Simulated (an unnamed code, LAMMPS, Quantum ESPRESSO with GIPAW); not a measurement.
# P4Li8S14: from melt to NMR spectrum

Which local units give which NMR lines? A small periodic model is made and every site computed. The system is a thiophosphate glass of 26 atoms, P4Li8S14.

## Step 1: Melt and quench

A glass has no crystal structure to start from, so one is made by melting and cooling.

2 P2O5 and 4 Li2O are placed at random in a cube, melted at 2600 K and cooled at 10 K/ps under a pair potential with partial charges, then annealed from 600 K and put through a short minimisation. The parameters are a working set for making starting structures, not a validated force field for this composition.

Contents of glass.data:

```
glass

26 atoms
3 atom types

0 6.5108 xlo xhi
0 6.5108 ylo yhi
0 6.5108 zlo zhi

Masses

1 30.974 # P
2 6.940 # Li
3 15.999 # O

Atoms # charge

1 1 3.0000 6.4099 0.5653 6.0229
2 1 3.0000 2.8906 1.5187 0.6249
3 1 3.0000 2.0666 6.4606 3.5188
4 1 3.0000 6.4517 5.6625 1.8169
5 2 0.6000 4.5489 3.7047 5.4635
6 2 0.6000 6.2977 3.1131 5.5516
7 2 0.6000 6.1800 3.8974 2.3333
8 2 0.6000 2.3486 3.7068 1.6998
9 2 0.6000 4.1907 5.6516 6.1680
10 2 0.6000 1.9536 2.2063 4.0830
11 2 0.6000 1.0565 2.2380 0.1261
12 2 0.6000 2.4913 3.2038 6.2096
13 3 -1.2000 3.7052 1.8803 3.6451
14 3 -1.2000 3.8201 4.4199 3.2197
15 3 -1.2000 6.1446 1.1137 1.4585
16 3 -1.2000 1.9498 4.7794 4.3433
17 3 -1.2000 6.1728 5.1188 3.6025
18 3 -1.2000 3.0092 0.6320 5.5483
19 3 -1.2000 1.0589 5.2761 5.7886
20 3 -1.2000 4.9738 0.2727 4.5058
21 3 -1.2000 1.6482 0.2787 1.7537
22 3 -1.2000 4.7281 2.6603 1.5106
23 3 -1.2000 6.3261 1.4128 4.2270
24 3 -1.2000 4.0270 0.4044 2.5109
25 3 -1.2000 5.8842 5.2458 6.4380
26 3 -1.2000 4.6189 4.5732 1.2549
```

Contents of in.glass:

```
units metal
atom_style charge
boundary p p p
read_data glass.data
pair_style hybrid/overlay coul/dsf 0.25 8.0 pedone 5.5
pair_coeff * * coul/dsf
pair_coeff 1 1 pedone 0 1 1 20 # P-P
pair_coeff 1 2 pedone 0 1 1 20 # P-Li
pair_coeff 1 3 pedone 0.831326 2.585833 1.80079 1 # P-O
pair_coeff 2 2 pedone 0 1 1 20 # Li-Li
pair_coeff 2 3 pedone 0.001114 3.429506 2.68136 1 # Li-O
pair_coeff 3 3 pedone 0.042395 1.379316 3.618701 22 # O-O
neigh_modify every 1 delay 0 check yes one 4000
minimize 1e-6 1e-6 300 3000
reset_timestep 0
timestep 0.001
velocity all create 2600 117 mom yes rot yes
thermo_style custom step temp pe press vol density
thermo 5000
fix 1 all nvt temp 2600 2600 0.1
run 20000
unfix 1
timestep 0.002
thermo 9583
dump 1 all custom 23000 quench.dump id type xs ys zs
dump_modify 1 sort id
fix 2 all nvt temp 2600 300 0.1
run 115000
unfix 2
undump 1
thermo 2500
fix 3 all npt temp 600 300 0.1 iso 1.0 1.0 1.0
run 15000
unfix 3
fix 4 all box/relax iso 0.0
minimize 1e-10 1e-8 2000 20000
write_dump all custom final.dump id type xs ys zs modify sort id
```

Started as:

```bash
> lmp -in in.glass -log none -nocite
```

Numbers of over 12 decimals in the logs are rounded to 6 here.

The program printed:

```text
LAMMPS
  orthogonal box = (0 0 0) to (6.5108 6.5108 6.5108)
  26 atoms
   Step          Temp          E_pair         E_mol          TotEng         Press
         0   0             -200.3632       0             -200.3632       161934.35
       104   0             -369.62291      0             -369.62291      78049.368
Minimization stats:
  Stopping criterion = linesearch alpha is zero
  Energy initial, next-to-last, final =
     -200.363204866171  -369.622907301827  -369.622907301827
   Step          Temp          PotEng         Press          Volume        Density
         0   2600          -369.62291      110565.14      275.99618      2.4270797
      5000   1805.5329     -358.75091      128649.33      275.99618      2.4270797
     10000   2104.7352     -362.64315      297064.49      275.99618      2.4270797
     15000   2677.8237     -361.94463      225569.96      275.99618      2.4270797
     20000   2288.7789     -362.24205      70377.156      275.99618      2.4270797
   Step          Temp          PotEng         Press          Volume        Density
     20000   2288.7789     -362.24205      70377.156      275.99618      2.4270797
     28749   1608.3381     -360.91811      202346.33      275.99618      2.4270797
     38332   2274.8519     -362.20245      211841.63      275.99618      2.4270797
     47915   2094.6377     -363.83463      204472.4       275.99618      2.4270797
     57498   2026.8545     -365.22295      196746.68      275.99618      2.4270797
     67081   1559.456      -365.19969      180187.16      275.99618      2.4270797
     76664   2101.7832     -366.57897      121641.28      275.99618      2.4270797
     86247   1213.7638     -367.46595      44548.658      275.99618      2.4270797
     95830   1347.6716     -368.16349      47519.123      275.99618      2.4270797
    105413   940.20643     -368.15283      116521.92      275.99618      2.4270797
    114996   672.84036     -368.79153      91475.009      275.99618      2.4270797
    124579   546.82524     -369.35907      59669.542      275.99618      2.4270797
    134162   245.42836     -370.28603      39120.986      275.99618      2.4270797
    135000   379.94278     -370.46134      37383.649      275.99618      2.4270797
   Step          Temp          PotEng         Press          Volume        Density
    135000   379.94278     -370.46134      37383.649      275.99618      2.4270797
    137500   596.65881     -370.65613      8339.069       392.61006      1.7061833
    140000   480.73751     -370.67721      7415.8621      376.83024      1.77763
    142500   503.51149     -370.91018     -8911.3207      368.15328      1.8195267
    145000   470.03544     -371.0432       5933.1433      360.01235      1.8606715
    147500   254.30495     -370.66905      15812.658      371.54794      1.8029025
    150000   267.9203      -370.97361      4226.7682      376.73692      1.7780703
WARNING: Energy due to 1 extra global DOFs will be included in minimizer energies
   Step          Temp          PotEng         Press          Volume        Density
    150000   267.9203      -370.97361      4226.7682      376.73692      1.7780703
    150114   267.9203      -371.78964      3960.3714      367.68566      1.8218408
Minimization stats:
  Stopping criterion = linesearch alpha is zero
  Energy initial, next-to-last, final =
     -370.973609888118  -371.789642204659  -371.789642204659
```

After the quench: O replaced by S; the volume is scaled by 1.85.

## Step 2: DFT relaxation

NMR parameters follow bond lengths and angles closely, so the start is relaxed by DFT first. Cell and atoms are free. D3 dispersion is added for the weak contacts.

This step: DFT, PBE-D3(BJ), plane waves, PAW, scalar-relativistic, relaxation; PAW set soft_1 (unnamed code).

Contents of input.yaml:

```yaml
crystal:
  lattice:
    - [8.7946009612, 0.0, 0.0]
    - [0.0, 8.7946009612, 0.0]
    - [0.0, 0.0, 8.7946009612]
  atoms:
    - { symbol: P, position: [0.002642, 0.672148, 0.10847] }
    - { symbol: P, position: [0.903125, 0.180132, 0.750441] }
    - { symbol: P, position: [0.552502, 0.107462, 0.306336] }
    - { symbol: P, position: [0.721668, 0.824948, 0.584988] }
    - { symbol: Li, position: [0.221826, 0.977892, 0.002329] }
    - { symbol: Li, position: [0.495991, 0.409566, 0.730471] }
    - { symbol: Li, position: [0.985534, 0.131482, 0.188428] }
    - { symbol: Li, position: [0.678887, 0.389072, 0.041196] }
    - { symbol: Li, position: [0.586827, 0.805852, 0.999647] }
    - { symbol: Li, position: [0.038716, 0.556611, 0.67194] }
    - { symbol: Li, position: [0.86968, 0.431368, 0.382786] }
    - { symbol: Li, position: [0.189661, 0.349829, 0.408024] }
    - { symbol: S, position: [0.619958, 0.939338, 0.429394] }
    - { symbol: S, position: [0.087393, 0.517073, 0.223583] }
    - { symbol: S, position: [0.024125, 0.159148, 0.919382] }
    - { symbol: S, position: [0.034244, 0.863695, 0.190444] }
    - { symbol: S, position: [0.466739, 0.029014, 0.131228] }
    - { symbol: S, position: [0.003355, 0.284162, 0.596933] }
    - { symbol: S, position: [0.791896, 0.636967, 0.086946] }
    - { symbol: S, position: [0.089402, 0.670187, 0.913039] }
    - { symbol: S, position: [0.84199, 0.982924, 0.676708] }
    - { symbol: S, position: [0.722024, 0.280656, 0.795983] }
    - { symbol: S, position: [0.725025, 0.221283, 0.257264] }
    - { symbol: S, position: [0.426489, 0.226388, 0.424487] }
    - { symbol: S, position: [0.840085, 0.671252, 0.511516] }
    - { symbol: S, position: [0.585425, 0.752992, 0.725865] }
  symmetry: { detect: false }
kpoints:
  mp_grid: { grid: [2, 2, 2] }
scf:
  occupations: { method: fermi_dirac, width: 0.05 }
hamiltonian:
  xc: pbe
  dispersion: d3bj
  pseudopotentials: { kind: paw, paw: { folder: soft_1 } }
output:
  forces: true
  stress: true
relax:
  f_tol: 0.04
  max_steps: 160
  escape_saddle: false
  cell: { stress_tol: 0.4, fix: [] }
```

Started as:

```bash
> dft run input.yaml --threads 8 --pin off --max-ram 14336MiB --backend cpu --events-out ev --progress --plain --runs-dir out
```

The program printed:

```text
Engine: dft, aarch64-unknown-linux-gnu
Pseudopotentials: kind: paw
Pseudopotential: P, paw, valence charge 5, recommended cutoff 420 eV (normal), soft_1/P.paw
Pseudopotential: Li, paw, valence charge 3, recommended cutoff 420 eV (normal), soft_1/Li.paw
Pseudopotential: S, paw, valence charge 6, recommended cutoff 420 eV (normal), soft_1/S.paw
Functional definition: PBE
  parameter kappa = 0.804
  parameter beta = 0.066725
  exchange = pbe_x(kappa = kappa, mu = beta*pi^2/3)
  correlation = pbe_c(beta = beta)
Crystal: 26 atoms, lattice volume = 680.218 Å³
Basis set: ecut = 420 eV, 13205 PW (Γ), exchange–correlation on 120×120×120 points (8 copies of the dense FFT grid, shifted against one another)
Bands: 90, of which v1, the nominal top of the filled ones, is band 64 counted from 1 (63 counted from 0)
Symmetry: 1 space group operations
k-points: 8
Non-local potential: P, projectors of the file, l = 0: 2, l = 1: 2, l = 2: 1
Non-local potential: Li, projectors of the file, l = 0: 3, l = 1: 2, l = 2: 1
Non-local potential: S, projectors of the file, l = 0: 2, l = 1: 2, l = 2: 1
PAW form: soft (Blöchl's): semilocal exchange-correlation on the pseudo side does not see the compensation charge
PAW one-centre angular grid: P, 110 points (default); XC on 64 Gauss nodes
PAW one-centre angular grid: Li, 110 points (default); XC on 96 Gauss nodes
PAW one-centre angular grid: S, 110 points (default); XC on 64 Gauss nodes
Initial density: superposition of atomic densities (chi_scale 0.1, normalization cell, long waves kept (reshape's long-wave potential 0.30 eV rms))
Initial wavefunctions: pseudopotential atomic-orbital guess
Functional: x = pbe(κ = 0.804, μ = 0.219515), c = pbe(β = 0.066725)
SCF iter   1: F=—  HF=-17304.478956 eV  |F-HF|=—  |Δ(HF+E_count)|=         —  Δρ=3.95e-2  dr2=1.67e1  ethr=3.10e-3  ⟨swp⟩=9.9  Hψ=4587  notcnv=0  defer=71
preconditioner: auto → Resta (q_TF=auto, 2.065 Å⁻¹)  ε∞=3.2  [insulator: Δε(μ)=1.456 eV  Ē_g=9.788 eV  σ=0.050 eV  W_gap=1.00  n_scr=92 (ndim 8)  ℏωp=14.5 eV  f_vac=0.095  D(μ)=0.00/eV (n_scr^D=0)  ε∞_Penn≈3.2]
SCF iter   2: F=—  HF=-17300.318909 eV  |F-HF|=—  |Δ(HF+E_count)|=    4.16e0  Δρ=1.91e-2  dr2=2.92e0  ethr=3.10e-3  ⟨swp⟩=4.0  Hψ=1492  notcnv=0  defer=141
SCF iter   3: F=—  HF=-17299.676879 eV  |F-HF|=—  |Δ(HF+E_count)|=   6.42e-1  Δρ=5.53e-3  dr2=4.01e-1  ethr=2.28e-3  ⟨swp⟩=3.5  Hψ=1148  notcnv=0  defer=150
SCF iter   4: F=—  HF=-17299.678792 eV  |F-HF|=—  |Δ(HF+E_count)|=   1.91e-3  Δρ=1.45e-3  dr2=4.54e-2  ethr=3.13e-4  ⟨swp⟩=4.2  Hψ=1183  notcnv=0  defer=152
SCF iter   5: F=—  HF=-17299.707034 eV  |F-HF|=—  |Δ(HF+E_count)|=   2.82e-2  Δρ=6.00e-4  dr2=4.91e-3  ethr=3.55e-5  ⟨swp⟩=2.2  Hψ=976  notcnv=0  defer=152
SCF iter   6: F=—  HF=-17299.716099 eV  |F-HF|=—  |Δ(HF+E_count)|=   9.07e-3  Δρ=1.76e-4  dr2=4.94e-4  ethr=3.84e-6  ⟨swp⟩=2.4  Hψ=1126  notcnv=0  defer=152
SCF iter   7: F=—  HF=-17299.716659 eV  |F-HF|=—  |Δ(HF+E_count)|=   5.60e-4  Δρ=6.59e-5  dr2=7.51e-5  ethr=3.86e-7  ⟨swp⟩=2.6  Hψ=1196  notcnv=0  defer=152
SCF iter   8: F=—  HF=-17299.716440 eV  |F-HF|=—  |Δ(HF+E_count)|=   2.20e-4  Δρ=2.48e-5  dr2=1.16e-5  ethr=5.87e-8  ⟨swp⟩=2.1  Hψ=1097  notcnv=0  defer=152
SCF iter   9: F=—  HF=-17299.716448 eV  |F-HF|=—  |Δ(HF+E_count)|=   8.65e-6  Δρ=8.37e-6  dr2=1.24e-6  ethr=9.09e-9  ⟨swp⟩=2.4  Hψ=1062  notcnv=0  defer=152
SCF iter  10: F=—  HF=-17299.716450 eV  |F-HF|=—  |Δ(HF+E_count)|=   1.50e-6  Δρ=2.71e-6  dr2=1.36e-7  ethr=9.69e-10  ⟨swp⟩=2.5  Hψ=1133  notcnv=0  defer=152
SCF iter  11: F=-17299.716450 eV  HF=-17299.716450 eV  |F-HF|=9.20e-9  |Δ(HF+E_count)|=   1.66e-7  Δρ=1.11e-6  dr2=2.33e-8  ethr=7.81e-11  ⟨swp⟩=6.0  Hψ=2599  notcnv=0
SCF 1 converged in 11 iterations: F = -17299.716450 eV  dr2 = 2.33e-8
[... from here on, the SCF cycles and remarks between the steps are left out, and one step in 2 is shown ...]
[...]
SCF converged after 4 iterations
Free energy (F): -17315.030312 eV
Harris-Foulkes:  -17315.030312 eV  (|F-HF|=1.29e-9)
Internal energy: -17315.030312 eV  (E = F + TS)
E sigma→0 (E₀):  -17315.030312 eV
Fermi energy:    4.586415 eV
--- Per-component energies (eV) ---
  E_band       = -905.358123
  E_kinetic    = 1910.472843
  E_local      = -4044.030209  (includes V_loc(G=0)·N_el)
  E_nonlocal   = 450.690325
  E_hartree    = 1294.668375
  E_xc         = -1616.992941
  E_vxc        = -1505.715358  (∫ρ·V_xc dr)
  E_paw        = -10944.150797  (= ΣΔE_a)
  E_vpaw       = -306.115679  (= ΣTr[D̂ρ^β])
  E_aug_tail   = 0.002056  (compensation charges beyond the density's cutoff)
  E_ewald      = -4359.051264
  E_disp       = -6.638699  (pairwise vdW)
  E_smearing   = -0.000000  (= −TS)
  E_closure    = 0.000000  (closes the sum)
  Σ components = -17315.030312   (vs F -17315.030312, Δ=0.00e0)
--- Forces (eV/Å), atoms counted from 1 ---
  atom   1  P      0.01583350    -0.01709605    -0.01597197
  atom   2  P     -0.00151398    -0.03332761    -0.01351253
  atom   3  P     -0.00837800    -0.01183666     0.00361181
  atom   4  P     -0.01947369     0.00374738    -0.03652915
  atom   5  Li     0.01018271     0.00007099     0.00155776
  atom   6  Li     0.00171549     0.00034809    -0.00038045
  atom   7  Li     0.00136331    -0.00137393     0.00377579
  atom   8  Li    -0.00334583    -0.00396014     0.00133191
  atom   9  Li     0.00341901    -0.00344818    -0.00134816
  atom  10  Li    -0.00350204    -0.00415888     0.00104492
  atom  11  Li     0.00161779    -0.00357407    -0.00010445
  atom  12  Li    -0.00697603    -0.00141457     0.00152363
  atom  13  S      0.00734638    -0.00382501     0.02343989
  atom  14  S      0.00096572     0.01519628    -0.00011136
[...]
atom  22  S     -0.00355566     0.00710739     0.01581929
  atom  23  S      0.01310630     0.01061998    -0.00595744
  atom  24  S     -0.00616536    -0.00655750    -0.00783068
  atom  25  S      0.00454651    -0.00887073    -0.01876260
  atom  26  S     -0.01027541    -0.00466258     0.00318238
  max |Σ_I F_I| component: 1.22e-5 eV/Å
--- Stress (GPa, compression-positive) ---
        0.017237       0.033918      -0.032174
        0.033916      -0.005083       0.033911
       -0.032175       0.033912      -0.047079
  P = ⅓ Tr σ = -0.0116 GPa (-0.116 kbar)
--- Relaxed structure (62 steps of the walk, 61 accepted, 1 SCFs on fresh bases) ---
  F+E_penalty+E_count = -17315.03031154 eV   max|allowed force component| = 3.977e-2 eV/Å   (the final SCF, on the basis selected at the relaxed cell)
  cell:  # Å, volume = 517.9995 Å³
    - [6.839363, -0.252543, -0.474690]
    - [-0.252543, 8.434954, -0.102506]
    - [-0.474690, -0.102506, 9.023655]
  atoms:
    - { symbol: P, position: [0.084613, 0.649331, 0.126384] }
    - { symbol: P, position: [0.875297, 0.162498, 0.784805] }
    - { symbol: P, position: [0.517229, 0.105260, 0.300841] }
    - { symbol: P, position: [0.686866, 0.822870, 0.550985] }
    - { symbol: Li, position: [0.167207, 0.931320, -0.00170419] }
    - { symbol: Li, position: [0.590486, 0.369978, 0.513112] }
    - { symbol: Li, position: [1.100339, 0.187259, 0.204072] }
    - { symbol: Li, position: [0.693204, 0.284509, 0.035983] }
    - { symbol: Li, position: [0.601507, 0.816079, 0.953192] }
    - { symbol: Li, position: [-0.065770, 0.519697, 0.802466] }
    - { symbol: Li, position: [0.817493, 0.518539, 0.291117] }
    - { symbol: Li, position: [0.198754, 0.710567, 0.464395] }
    - { symbol: S, position: [0.586757, 0.856457, 0.321608] }
    - { symbol: S, position: [0.179961, 0.480840, 0.274212] }
    - { symbol: S, position: [-0.132702, 0.040549, 0.978827] }
    - { symbol: S, position: [0.079388, 0.852627, 0.249600] }
    - { symbol: S, position: [0.408983, 0.124868, 0.082077] }
    - { symbol: S, position: [0.126044, 0.292900, 0.779016] }
    - { symbol: S, position: [0.793775, 0.578388, 0.033177] }
    - { symbol: S, position: [0.243342, 0.672412, 0.947807] }
    - { symbol: S, position: [0.924761, 0.988469, 0.614611] }
    - { symbol: S, position: [0.626127, 0.274943, 0.756884] }
    - { symbol: S, position: [0.780746, 0.238784, 0.335996] }
    - { symbol: S, position: [0.329005, 0.160766, 0.442714] }
    - { symbol: S, position: [0.828099, 0.615361, 0.541587] }
    - { symbol: S, position: [0.463696, 0.816172, 0.674063] }
```

Run time: 3.7 min. Hardware: 8 threads of Arm Neoverse V1, shared host; peak memory 2.3 GiB; 28 min of CPU time.

Relaxation path (22 of 63):

| step | energy less that of the first step (eV) | largest force component (eV/Å) | pressure (GPa) | volume (Å³) |
| --- | --- | --- | --- | --- |
| 1 | 0.0000 | 5.5199 | 10.87 | 680.22 |
| 4 | -10.5784 | 0.5651 | -0.71 | 687.91 |
| 7 | -11.9197 | 0.3299 | -0.23 | 650.53 |
| 10 | -12.7511 | 0.2485 | -0.14 | 630.94 |
| 13 | -13.4194 | 0.1634 | -0.11 | 618.00 |
| 16 | -13.7660 | 0.2302 | -0.01 | 609.69 |
| 19 | -14.0178 | 0.1741 | -0.09 | 607.11 |
| 22 | -14.2075 | 0.3613 | -0.13 | 601.78 |
| 25 | -14.4292 | 0.1928 | -0.12 | 584.52 |
| 28 | -14.5504 | 0.3391 | 0.09 | 554.78 |
| 31 | -14.6119 | 0.0670 | 0.01 | 541.20 |
| 33 | -14.6245 | 0.0917 | -0.05 | 536.74 |
| 36 | -14.6330 | 0.0786 | -0.01 | 533.13 |
| 39 | -14.6509 | 0.0859 | -0.01 | 535.71 |
| 42 | -14.7003 | 0.0738 | -0.05 | 540.97 |
| 45 | -14.7892 | 0.1423 | -0.04 | 542.09 |
| 48 | -14.9334 | 0.1170 | 0.04 | 542.91 |
| 51 | -15.1004 | 0.2033 | -0.10 | 539.13 |
| 54 | -15.2466 | 0.1040 | 0.03 | 522.61 |
| 57 | -15.2951 | 0.0808 | -0.02 | 520.17 |
| 60 | -15.3132 | 0.0961 | -0.01 | 517.36 |
| 63* | -15.3139 | 0.0398 | -0.01 | 518.00 |

Relaxation steps marked * repeat the geometry before them on a plane-wave basis chosen anew for their cell, so energy and pressure can jump there. Other such steps can lie between the rows shown. Relaxation step 58 was tried and not accepted.

| cell as run | before | after | change |
| --- | --- | --- | --- |
| a (Å) | 8.795 | 6.860 | -22.0 % |
| b (Å) | 8.795 | 8.439 | -4.0 % |
| c (Å) | 8.795 | 9.037 | +2.8 % |
| α (°) | 90.00 | 91.25 | +1.4 % |
| β (°) | 90.00 | 96.95 | +7.7 % |
| γ (°) | 90.00 | 93.77 | +4.2 % |
| volume (Å³/atom) | 26.16 | 19.92 | -23.8 % |

The atoms that moved most (Å, as changes of fractional coordinates times the final cell):

| atom | dx | dy | dz | length |
| --- | --- | --- | --- | --- |
| Li12 | -0.056 | 3.035 | 0.467 | 3.071 |
| Li6 | 0.759 | -0.336 | -2.002 | 2.167 |
| S18 | 0.750 | 0.024 | 1.584 | 1.753 |
| S15 | -1.071 | -0.967 | 0.623 | 1.572 |
| Li10 | -0.767 | -0.298 | 1.231 | 1.481 |
| S13 | -0.155 | -0.680 | -0.948 | 1.177 |
| Li11 | -0.335 | 0.758 | -0.811 | 1.160 |
| S26 | -0.824 | 0.569 | -0.416 | 1.084 |

The relaxed structure:

```cif
data_structure
_symmetry_space_group_name_H-M 'P 1'
_symmetry_Int_Tables_number 1
_cell_length_a 6.8605
_cell_length_b 8.4394
_cell_length_c 9.0367
_cell_angle_alpha 91.255
_cell_angle_beta 96.952
_cell_angle_gamma 93.772
_cell_volume 518.00
loop_
_atom_site_label
_atom_site_type_symbol
_atom_site_fract_x
_atom_site_fract_y
_atom_site_fract_z
_atom_site_occupancy
P1 P 0.08461 0.64933 0.12638 1
P2 P 0.87530 0.16250 0.78481 1
P3 P 0.51723 0.10526 0.30084 1
P4 P 0.68687 0.82287 0.55099 1
Li5 Li 0.16721 0.93132 0.99830 1
Li6 Li 0.59049 0.36998 0.51311 1
Li7 Li 0.10034 0.18726 0.20407 1
Li8 Li 0.69320 0.28451 0.03598 1
Li9 Li 0.60151 0.81608 0.95319 1
Li10 Li 0.93423 0.51970 0.80247 1
Li11 Li 0.81749 0.51854 0.29112 1
Li12 Li 0.19875 0.71057 0.46440 1
S13 S 0.58676 0.85646 0.32161 1
S14 S 0.17996 0.48084 0.27421 1
S15 S 0.86730 0.04055 0.97883 1
S16 S 0.07939 0.85263 0.24960 1
S17 S 0.40898 0.12487 0.08208 1
S18 S 0.12604 0.29290 0.77902 1
S19 S 0.79377 0.57839 0.03318 1
S20 S 0.24334 0.67241 0.94781 1
S21 S 0.92476 0.98847 0.61461 1
S22 S 0.62613 0.27494 0.75688 1
S23 S 0.78075 0.23878 0.33600 1
S24 S 0.32901 0.16077 0.44271 1
S25 S 0.82810 0.61536 0.54159 1
S26 S 0.46370 0.81617 0.67406 1
```

(Continued in part 2 of 3.)

[Banner, clock, file and message-heading lines were taken out of the pw.x and gipaw.x logs.]

[Logs are printed without paths, hosts, clocks, repeated set-up lines and the standing remarks that a program may print on its own settings, such as how far it seeks lower states.]

[Hosts, paths, dates, database ids (printed as entryN), source tags and the programs' standing remarks are cut or masked in the printed files.]

[Where a shifted k mesh is named, it is that of the shielding runs; field gradients and relaxations by the unnamed code can have run on the unshifted mesh.]

[This study's Quantum ESPRESSO runs used a patched development version (8.0dev).]
